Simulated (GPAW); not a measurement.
# 1 ML Cr on Rh(111), fcc site, 2 substrate layers: a ladder in the plane-wave cutoff

Two starts of 1 ML Cr on Rh(111), fcc site, 2 substrate layers are run at each rung of the plane-wave cutoff. Which rung is enough?

Program: GPAW 26.7.0. Level of theory: LDA; plane waves with GPAW's PAW setups, scalar-relativistic. Results are calculated unless marked as measured.

**1. Set-up**

The cell holds 3 atoms: 2 Rh and 1 Cr. Its edges and angles: a = 2.684 Å, b = 2.684 Å, c = 18.307 Å, α = 90.0°, β = 90.0°, γ = 120.0°. pseudomorphic film on the substrate's lattice, hard-sphere layer spacings, unrelaxed, 14 A of vacuum. Vacuum lies along c.

Coordinates:

```
Rh Cr
1.0
     2.68397    0.00000    0.00000
    -1.34198    2.32438    0.00000
     0.00000    0.00000   18.30653
Rh Cr
2 1
Direct
  0.00000 0.00000 0.38238
  0.66667 0.33333 0.50209
  0.33333 0.66667 0.61762
```

**2. Rung 1 (250 eV), start ferro +**

The ladder starts at a low cutoff and climbs, to see from where on the results stand still.

Contents of order1.py:

```python
import json
import numpy as np
from ase import Atoms
from ase.parallel import paropen, parprint
from gpaw import GPAW

atoms = Atoms(['Rh', 'Rh', 'Cr'],
    cell=[[2.683965, 0.0, 0.0],
         [-1.341983, 2.324382, 0.0],
         [0.0, 0.0, 18.30653]],
    scaled_positions=[[0.0, 0.0, 0.382377],
         [0.666667, 0.333333, 0.502086],
         [0.333333, 0.666667, 0.617623]],
    pbc=True,
    magmoms=[0.0, 0.0, 2.5])
atoms.calc = GPAW(mode={'name': 'pw', 'ecut': 250},
    xc='LDA',
    kpts={'size': (12, 12, 1), 'gamma': True},
    occupations={'name': 'fermi-dirac', 'width': 0.05},
    convergence={'density': 1e-05, 'energy': 1e-05},
    maxiter=200,
    symmetry={'tolerance': 1e-4},
    txt='order1.txt')
e = atoms.get_potential_energy(force_consistent=True)
res = {'free_energy': e, 'energy_sigma0': atoms.get_potential_energy(), 'fermi_energy': atoms.calc.get_fermi_level()}
res['moments'] = atoms.get_magnetic_moments().tolist()
res['total'] = atoms.get_magnetic_moment()
parprint('site moments (muB):', np.round(res['moments'], 3))
parprint(f"total moment: {res['total']:.3f} muB")
parprint(f'free energy: {e:.6f} eV')
atoms.calc.write('order1.gpw')
with paropen('results.json', 'w') as f:
    json.dump(res, f)
```

Command:

```console
$ OMP_NUM_THREADS=1 mpirun -n 2 gpaw python order1.py > order1.log
```

Numbers of over 12 decimals in the logs are rounded to 6 here.

What it wrote:

```text
site moments (muB): [-0. -0. -0.]
total moment: -0.000 muB
free energy: -24.284696 eV

--- order1.txt ---
Input parameters:
  mode=PW(ecut=250),
  convergence={'density': 1e-05, 'energy': 1e-05},
  kpts=MonkhorstPack(size=(12, 12, 1), gamma=True),
  maxiter=200,
  occupations=Occupations(name='fermi-dirac', width=0.05),
  symmetry=Symmetry(tolerance=0.0001),
  xc=XC(name='LDA')

Diagonalizing LCAO Hamiltonian
Converting LCAO to pw mode

        Cr

           Rh

       Rh

Atoms  # Å, Bohr magnetons
|   | symbol |         x |        y |         z |    initial magnetic moments |
|---|--------|-----------|----------|-----------|-----------------------------|
| 0 |     Rh |  0.000000 | 0.000000 |  6.999996 | ( 0.0000,  0.0000,  0.0000) |
| 1 |     Rh |  1.341984 | 0.774793 |  9.191452 | ( 0.0000,  0.0000,  0.0000) |
| 2 |     Cr | -0.000002 | 1.549589 | 11.306534 | ( 0.0000,  0.0000,  2.5000) |

Unit cell  # Å
| periodic |         x |        y |         z |   lengths |     angles |
|----------|-----------|----------|-----------|-----------|------------|
|      yes |  2.683965 | 0.000000 |  0.000000 |  2.683965 |  90.000000 |
|      yes | -1.341983 | 2.324382 |  0.000000 |  2.683965 |  90.000000 |
|      yes |  0.000000 | 0.000000 | 18.306530 | 18.306530 | 120.000008 |

Number of symmetries: 6

BZ-sampling:
  Number of BZ points: 144
  Number of IBZ points: 19

  Monkhorst-Pack size: [12, 12, 1]
  Monkhorst-Pack shift: [0.041667, 0.041667, 0.0]

Plane wave coefficients: 1052
Cutoff: 250.0 eV

Spin-components: 2 (collinear spins)
Bands:           28
Projectors:      18
Spin-degeneracy: 1
Datatype:        complex128

Parallelization:
  kpt:    2
  domain: 1
  band:   1

Density:
  Valence electrons: 36.0
  Components: 2
  Grid points: [10 10 70]
  Charge: 0.0  # |e|

Potential:
  Grid points: [10 10 70]

[... setups left out ...]
Reference energy: -288544.943829  # eV

eigensolver:
  PPCG
  Converge bands: occupied
  niter=2

density mixing:
  MSR1-Mixer
  Pratt-step length: 0.05
  Maximum mixing coefficient: 0.75
  Old densities: 10
  SVD Regularization: 0.005
  Good broyden scale: 1.0
  Trust region scale: 1.0
  Backstep threshold: 4.0
  History deletion threshold: 6.0
  Fourier metric: weight=20.0, sigma=0.015

occupation numbers:
  Fermi-Dirac:
    width: 0.0500  # eV

poisson solver:
  ecut: 2000.0  # eV

xc functional:
  name: None

convergence criteria:
- Maximum integral of absolute [dens]ity change: 1e-05 electrons / valence electron
- Maximum [total energy] change in last 3 cyles: 1e-05 eV / valence electron
- Maximum integral of absolute [eigenst]ate change: 4e-08 eV^2 / valence electron
maximum number of iterations: 200

SCF iterations
|iter     |      energy | eigst |  dens |  magmom |
|---------|-------------|-------|-------|---------|
|iter:   1|       0s |  -37.619363 | +0.00 |       |  +2.4884|
|iter:   2|       1s |  -66.708141 | -0.00 | -0.47 |  +2.4073|
|iter:   3|       3s |  -30.440755 | -0.73 | -0.44 |  +2.3913|
|iter:   4|       5s |  -29.487591 | -0.96 | -0.72 |  +2.3842|
|iter:   5|       6s |  -25.575420 | -1.12 | -0.62 |  +2.1528|
|iter:   6|       8s |  -25.252381 | -1.59 | -0.94 |  +2.1263|
|iter:   7|       9s |  -25.891319 | -1.32 | -0.93 |  +1.9436|
|iter:   8|      11s |  -24.416695 | -2.11 | -0.95 |  +1.8458|
|iter:   9|      12s |  -24.439704 | -2.73 | -1.19 |  +1.6542|
|iter:  10|      14s |  -24.217313 | -2.44 | -1.19 |  +1.3686|
[... 14 iterations left out ...]
|iter:  25|      36s |  -24.261282c| -4.96 | -2.79 |  -0.0168|
|iter:  26|      38s |  -24.261158c| -4.94 | -3.00 |  -0.0162|
|iter:  27|      39s |  -24.261188c| -5.44 | -3.01 |  -0.0024|
|iter:  28|      41s |  -24.261242c| -6.10 | -3.55 |  -0.0019|
|iter:  29|      42s |  -24.261124c| -6.26 | -3.44 |  -0.0001|
|iter:  30|      44s |  -24.261167c| -6.99 | -3.45 |  -0.0001|
|iter:  31|      45s |  -24.261169c| -7.37 | -4.11 |  -0.0003|
|iter:  32|      47s |  -24.261168c| -7.68c| -4.26 |  -0.0003|
|iter:  33|      47s |  -24.261166c| -8.05c| -4.63 |  -0.0002|
|iter:  34|      48s |  -24.261165c| -8.64c| -5.30c|  -0.0000|

Converged in 34 steps
Energy contributions relative to reference atoms: (reference = -288544.943829)

Energy contributions:
  Kinetic:         -30.561871
  Coulomb:          17.244932
  Zero:              1.031629
  External:          0.000000
  Xc:              -11.952325
  Entropy:          -0.047061
  Spinorbit:         0.000000
  ----------------------------
  Free energy:     -24.284696
  Extrapolated:    -24.261165

dipole moment: (-3.383123, -7.428626, 0.023233)  # |e|*Ang

Total magnetic moment: (0.000000, 0.000000, -0.000042)

Local magnetic moments
|        x |        y |         z |
|----------|----------|-----------|
| 0.000000 | 0.000000 | -0.000012 |  # Rh   0
| 0.000000 | 0.000000 | -0.000014 |  # Rh   1
| 0.000000 | 0.000000 | -0.000016 |  # Cr   2

Fermi level: 0.382
Eigenvalues  # (at kpt = [-0.000, -0.000, 0.000])
| band index |      eig [eV] | occ [0-1] |      eig [eV] | occ [0-1] |
|------------|---------------|-----------|---------------|-----------|
|          0 |       -46.381 |     1.000 |       -46.381 |     1.000 |
|        ... |               |           |               |           |
|         12 |        -2.102 |     1.000 |        -2.102 |     1.000 |
|         13 |        -2.102 |     1.000 |        -2.102 |     1.000 |
|         14 |        -0.821 |     1.000 |        -0.821 |     1.000 |
|         15 |        -0.713 |     1.000 |        -0.713 |     1.000 |
|         16 |        -0.713 |     1.000 |        -0.713 |     1.000 |
|         17 |         0.158 |     0.989 |         0.158 |     0.989 |
|         18 |         0.343 |     0.684 |         0.343 |     0.684 |
|         19 |         0.343 |     0.684 |         0.343 |     0.684 |
|         20 |         0.696 |     0.002 |         0.696 |     0.002 |
|         21 |         0.696 |     0.002 |         0.696 |     0.002 |
|         22 |         1.381 |     0.000 |         1.381 |     0.000 |
|         23 |         1.737 |     0.000 |         1.737 |     0.000 |
|         24 |         1.737 |     0.000 |         1.737 |     0.000 |
|         25 |         5.415 |     0.000 |         5.415 |     0.000 |
|         26 |         6.064 |     0.000 |         6.064 |     0.000 |
|         27 |         7.062 |     0.000 |         7.061 |     0.000 |

No gap
No difference between direct/indirect transitions
```

Run time: 54 s. Hardware: 2 MPI ranks of Arm Neoverse N1, shared host; peak memory 0.35 GiB; 1.8 min of CPU time.

The spin moment in the augmentation sphere vanishes on all atoms.

Read from the output:

| Item | Value |
| --- | --- |
| final state | non-magnetic |

After 34 cycles the seed has died away: no moment is left.

**3. Rung 1 (250 eV), start antiferro q=(0,1/2,0) +-**

The second start gives the energy difference between the two end states, the quantity that is followed up the ladder. Its q is in fractions of the reciprocal vectors of the first run's cell.

Contents of order2.py:

```python
import json
import numpy as np
from ase import Atoms
from ase.parallel import paropen, parprint
from gpaw import GPAW

atoms = Atoms(['Rh', 'Rh', 'Rh', 'Rh', 'Cr', 'Cr'],
    cell=[[2.683965, 0.0, 0.0],
         [-2.683966, 4.648764, 0.0],
         [0.0, 0.0, 18.30653]],
    scaled_positions=[[0.0, 0.0, 0.382377],
         [0.0, 0.5, 0.382377],
         [0.666667, 0.1666665, 0.502086],
         [0.666667, 0.6666665, 0.502086],
         [0.333333, 0.3333335, 0.617623],
         [0.333333, 0.8333335, 0.617623]],
    pbc=True,
    magmoms=[0.0, 0.0, 0.0, 0.0, 2.5, -2.5])
atoms.calc = GPAW(mode={'name': 'pw', 'ecut': 250},
    xc='LDA',
    kpts={'size': (12, 6, 1), 'gamma': True},
    occupations={'name': 'fermi-dirac', 'width': 0.05},
    convergence={'density': 1e-05, 'energy': 1e-05},
    maxiter=200,
    symmetry={'tolerance': 1e-4},
    txt='order2.txt')
e = atoms.get_potential_energy(force_consistent=True)
res = {'free_energy': e, 'energy_sigma0': atoms.get_potential_energy(), 'fermi_energy': atoms.calc.get_fermi_level()}
res['moments'] = atoms.get_magnetic_moments().tolist()
res['total'] = atoms.get_magnetic_moment()
parprint('site moments (muB):', np.round(res['moments'], 3))
parprint(f"total moment: {res['total']:.3f} muB")
parprint(f'free energy: {e:.6f} eV')
atoms.calc.write('order2.gpw')
with paropen('results.json', 'w') as f:
    json.dump(res, f)
```

Command:

```console
$ OMP_NUM_THREADS=1 mpirun -n 2 gpaw python order2.py > order2.log
```

What it wrote:

```text
site moments (muB): [ 0.006 -0.006  0.011 -0.011  2.037 -2.037]
total moment: 0.000 muB
free energy: -48.689481 eV

--- order2.txt ---
Input parameters:
  mode=PW(ecut=250),
  convergence={'density': 1e-05, 'energy': 1e-05},
  kpts=MonkhorstPack(size=(12, 6, 1), gamma=True),
  maxiter=200,
  occupations=Occupations(name='fermi-dirac', width=0.05),
  symmetry=Symmetry(tolerance=0.0001),
  xc=XC(name='LDA')

Diagonalizing LCAO Hamiltonian
Converting LCAO to pw mode

          Cr
           Cr

            Rh
              Rh

         Rh
          Rh

Atoms  # Å, Bohr magnetons
|   | symbol |         x |        y |         z |    initial magnetic moments |
|---|--------|-----------|----------|-----------|-----------------------------|
| 0 |     Rh |  0.000000 | 0.000000 |  6.999996 | ( 0.0000,  0.0000,  0.0000) |
| 1 |     Rh | -1.341983 | 2.324382 |  6.999996 | ( 0.0000,  0.0000,  0.0000) |
| 2 |     Rh |  1.341984 | 0.774793 |  9.191452 | ( 0.0000,  0.0000,  0.0000) |
| 3 |     Rh |  0.000001 | 3.099175 |  9.191452 | ( 0.0000,  0.0000,  0.0000) |
| 4 |     Cr | -0.000002 | 1.549589 | 11.306534 | ( 0.0000,  0.0000,  2.5000) |
| 5 |     Cr | -1.341985 | 3.873971 | 11.306534 | ( 0.0000,  0.0000, -2.5000) |

Number of symmetries: 1

BZ-sampling:
  Number of BZ points: 72
  Number of IBZ points: 38

  Monkhorst-Pack size: [12, 6, 1]
  Monkhorst-Pack shift: [0.041667, 0.083333, 0.0]

Plane wave coefficients: 2104
Cutoff: 250.0 eV

Spin-components: 2 (collinear spins)
Bands:           48
Projectors:      36
Spin-degeneracy: 1
Datatype:        complex128

Parallelization:
  kpt:    2
  domain: 1
  band:   1

Density:
[...]
Converged in 40 steps
Energy contributions relative to reference atoms: (reference = -577089.887658)

Energy contributions:
  Kinetic:         -41.703736
  Coulomb:          18.823473
  Zero:              2.040451
  External:          0.000000
  Xc:              -27.755995
  Entropy:          -0.093675
  Spinorbit:         0.000000
  ----------------------------
  Free energy:     -48.689481
  Extrapolated:    -48.642644

dipole moment: (-6.716687, -14.878655, 0.052739)  # |e|*Ang

Total magnetic moment: (0.000000, 0.000000, 0.000182)

Local magnetic moments
|        x |        y |         z |
|----------|----------|-----------|
| 0.000000 | 0.000000 |  0.005871 |  # Rh   0
| 0.000000 | 0.000000 | -0.005727 |  # Rh   1
| 0.000000 | 0.000000 |  0.011304 |  # Rh   2
| 0.000000 | 0.000000 | -0.011275 |  # Rh   3
| 0.000000 | 0.000000 |  2.037302 |  # Cr   4
| 0.000000 | 0.000000 | -2.037306 |  # Cr   5

Fermi level: 0.432
Eigenvalues  # (at kpt = [-0.000, 0.000, 0.000])
| band index |      eig [eV] | occ [0-1] |      eig [eV] | occ [0-1] |
|------------|---------------|-----------|---------------|-----------|
|          0 |       -46.528 |     1.000 |       -46.528 |     1.000 |
|        ... |               |           |               |           |
|         27 |        -1.031 |     1.000 |        -1.031 |     1.000 |
|         28 |        -0.670 |     1.000 |        -0.670 |     1.000 |
|         29 |        -0.607 |     1.000 |        -0.607 |     1.000 |
|         30 |        -0.410 |     1.000 |        -0.410 |     1.000 |
[...]
|         40 |         1.378 |     0.000 |         1.378 |     0.000 |
|         41 |         1.585 |     0.000 |         1.585 |     0.000 |
|         42 |         1.654 |     0.000 |         1.654 |     0.000 |
|        ... |               |           |               |           |
|         47 |         4.280 |     0.000 |         4.280 |     0.000 |

No gap
No difference between direct/indirect transitions
```

Elapsed: 6.6 min, on 2 MPI ranks; peak memory 0.51 GiB; 13 min of CPU time.

Spin moment in the augmentation sphere by atom:

| atom | spin moment in the augmentation sphere (μB) |
| --- | --- |
| Rh1 | 0.01 |
| Rh2 | -0.01 |
| Rh3 | 0.01 |
| Rh4 | -0.01 |
| Cr5 | 2.04 |
| Cr6 | -2.04 |

This step gave:

| Item | Value |
| --- | --- |
| magnetization | 0 μB |
| final state | antiferromagnetic |

This start lies -60.0 meV a seeded atom from the first; its largest moment is 2.04 μB.

**4. Rung 2 (325 eV), start ferro +**

order1.py is the script of step 2 with these lines changed:

```diff
@@ -15,3 +15,3 @@
     magmoms=[0.0, 0.0, 2.5])
-atoms.calc = GPAW(mode={'name': 'pw', 'ecut': 250},
+atoms.calc = GPAW(mode={'name': 'pw', 'ecut': 325},
     xc='LDA',
```

Command:

```console
$ OMP_NUM_THREADS=1 mpirun -n 2 gpaw python order1.py > order1.log
```

What it wrote:

```text
site moments (muB): [ 0.  0. -0.]
total moment: 0.000 muB
free energy: -24.863799 eV

--- order1.txt ---
Input parameters:
  mode=PW(ecut=325),
  convergence={'density': 1e-05, 'energy': 1e-05},
  kpts=MonkhorstPack(size=(12, 12, 1), gamma=True),
  maxiter=200,
  occupations=Occupations(name='fermi-dirac', width=0.05),
  symmetry=Symmetry(tolerance=0.0001),
  xc=XC(name='LDA')

Diagonalizing LCAO Hamiltonian
[...]
|         14 |        -0.818 |     1.000 |        -0.818 |     1.000 |
|         15 |        -0.714 |     1.000 |        -0.714 |     1.000 |
[...]
|         24 |         1.714 |     0.000 |         1.714 |     0.000 |
|         25 |         5.391 |     0.000 |         5.391 |     0.000 |
|         26 |         6.047 |     0.000 |         6.047 |     0.000 |
|         27 |         7.019 |     0.000 |         7.018 |     0.000 |

No gap
No difference between direct/indirect transitions

[key lines of the parts left out:]
Free energy:     -24.863799
Converged in 36 steps
dipole moment: (-3.396935, -7.415525, 0.022841)  # |e|*Ang
Fermi level: 0.370
```

Elapsed: 70 s, on 2 MPI ranks; peak memory 0.38 GiB.

This step gave:

* final state: non-magnetic

After 36 cycles the seed has died away: no moment is left.

**5. Rung 2 (325 eV), start antiferro q=(0,1/2,0) +-**

order2.py is the script of step 3 with these lines changed:

```diff
@@ -18,3 +18,3 @@
     magmoms=[0.0, 0.0, 0.0, 0.0, 2.5, -2.5])
-atoms.calc = GPAW(mode={'name': 'pw', 'ecut': 250},
+atoms.calc = GPAW(mode={'name': 'pw', 'ecut': 325},
     xc='LDA',
```

Command:

```console
$ OMP_NUM_THREADS=1 mpirun -n 2 gpaw python order2.py > order2.log
```

What it wrote:

```text
site moments (muB): [ 0.007 -0.007  0.013 -0.013  2.092 -2.092]
total moment: 0.000 muB
free energy: -49.862043 eV

--- order2.txt ---
Input parameters:
  mode=PW(ecut=325),
  convergence={'density': 1e-05, 'energy': 1e-05},
  kpts=MonkhorstPack(size=(12, 6, 1), gamma=True),
  maxiter=200,
  occupations=Occupations(name='fermi-dirac', width=0.05),
  symmetry=Symmetry(tolerance=0.0001),
  xc=XC(name='LDA')

[...]
|         30 |        -0.402 |     1.000 |        -0.402 |     1.000 |
[...]
|         40 |         1.394 |     0.000 |         1.394 |     0.000 |
|         41 |         1.545 |     0.000 |         1.545 |     0.000 |
|         42 |         1.656 |     0.000 |         1.656 |     0.000 |
|        ... |               |           |               |           |
|         47 |         4.277 |     0.000 |         4.277 |     0.000 |

No gap
No difference between direct/indirect transitions

[key lines of the parts left out:]
Free energy:     -49.862043
Converged in 42 steps
dipole moment: (-6.740576, -14.854256, 0.052216)  # |e|*Ang
Fermi level: 0.425
```

Elapsed: 11 min, on 2 MPI ranks; peak memory 0.63 GiB.

Numbers from this step:

```
magnetization  : 0 μB
final state    : antiferromagnetic
largest moment : 2.092 μB
```

This start lies -67.2 meV a seeded atom from the first, a change of -7.2 meV since rung 1; its largest moment is 2.09 μB.

**6. Rung 3 (400 eV), start ferro +**

order1.py is the script of step 4 with these lines changed:

```diff
@@ -15,3 +15,3 @@
     magmoms=[0.0, 0.0, 2.5])
-atoms.calc = GPAW(mode={'name': 'pw', 'ecut': 325},
+atoms.calc = GPAW(mode={'name': 'pw', 'ecut': 400},
     xc='LDA',
```

Command:

```console
$ OMP_NUM_THREADS=1 mpirun -n 2 gpaw python order1.py > order1.log
```

What it wrote:

```text
site moments (muB): [-0.  0. -0.]
total moment: -0.000 muB
free energy: -25.251520 eV

--- order1.txt ---
Input parameters:
  mode=PW(ecut=400),
  convergence={'density': 1e-05, 'energy': 1e-05},
  kpts=MonkhorstPack(size=(12, 12, 1), gamma=True),
  maxiter=200,
  occupations=Occupations(name='fermi-dirac', width=0.05),
  symmetry=Symmetry(tolerance=0.0001),
  xc=XC(name='LDA')

Diagonalizing LCAO Hamiltonian
[...]
|         14 |        -0.820 |     1.000 |        -0.820 |     1.000 |
|         15 |        -0.719 |     1.000 |        -0.719 |     1.000 |
[...]
|         24 |         1.708 |     0.000 |         1.708 |     0.000 |
|         25 |         5.393 |     0.000 |         5.393 |     0.000 |
|         26 |         6.043 |     0.000 |         6.043 |     0.000 |
|         27 |         7.019 |     0.000 |         7.030 |     0.000 |

No gap
No difference between direct/indirect transitions

[key lines of the parts left out:]
Free energy:     -25.251520
Converged in 35 steps
dipole moment: (-3.400524, -7.410309, 0.022804)  # |e|*Ang
Fermi level: 0.367
```

Wall time 1.8 min (2 MPI ranks); peak memory 0.42 GiB.

Read from the output:

* final state: non-magnetic

After 35 cycles the seed has died away: no moment is left.

**7. Rung 3 (400 eV), start antiferro q=(0,1/2,0) +-**

order2.py is the script of step 5 with these lines changed:

```diff
@@ -18,3 +18,3 @@
     magmoms=[0.0, 0.0, 0.0, 0.0, 2.5, -2.5])
-atoms.calc = GPAW(mode={'name': 'pw', 'ecut': 325},
+atoms.calc = GPAW(mode={'name': 'pw', 'ecut': 400},
     xc='LDA',
```

Command:

```console
$ OMP_NUM_THREADS=1 mpirun -n 2 gpaw python order2.py > order2.log
```

What it wrote:

```text
site moments (muB): [ 0.006 -0.006  0.013 -0.013  2.122 -2.122]
total moment: -0.001 muB
free energy: -50.644850 eV

--- order2.txt ---
Input parameters:
  mode=PW(ecut=400),
  convergence={'density': 1e-05, 'energy': 1e-05},
  kpts=MonkhorstPack(size=(12, 6, 1), gamma=True),
  maxiter=200,
  occupations=Occupations(name='fermi-dirac', width=0.05),
  symmetry=Symmetry(tolerance=0.0001),
  xc=XC(name='LDA')

[...]
|         30 |        -0.399 |     1.000 |        -0.400 |     1.000 |
[...]
|         40 |         1.400 |     0.000 |         1.400 |     0.000 |
|         41 |         1.544 |     0.000 |         1.544 |     0.000 |
|         42 |         1.664 |     0.000 |         1.664 |     0.000 |
|        ... |               |           |               |           |
|         47 |         4.278 |     0.000 |         4.278 |     0.000 |

No gap
No difference between direct/indirect transitions

[key lines of the parts left out:]
Free energy:     -50.644850
Converged in 46 steps
dipole moment: (-6.744923, -14.847062, 0.052312)  # |e|*Ang
Fermi level: 0.424
```

Wall time 16 min (2 MPI ranks); peak memory 0.74 GiB.

Numbers from this step:

* magnetization: 0 μB
* final state: antiferromagnetic
* largest moment: 2.122 μB

This start lies -70.9 meV a seeded atom from the first, a change of -3.7 meV since rung 2; its largest moment is 2.12 μB.

(Continued in part 2 of 2.)

[Logs and program files are shortened in this print: banners, set-up blocks, solver, clock and traceback lines can be left out without a mark of their own.]

[Logs are printed without paths, hosts, clocks, repeated set-up lines and the standing remarks that a program may print on its own settings, such as how far it seeks lower states.]

[Hosts, paths, dates, database ids (printed as entryN), source tags and the programs' standing remarks are cut or masked in the printed files.]

[Where a cell is said to come from a database of computed structures, the database is the Materials Project.]
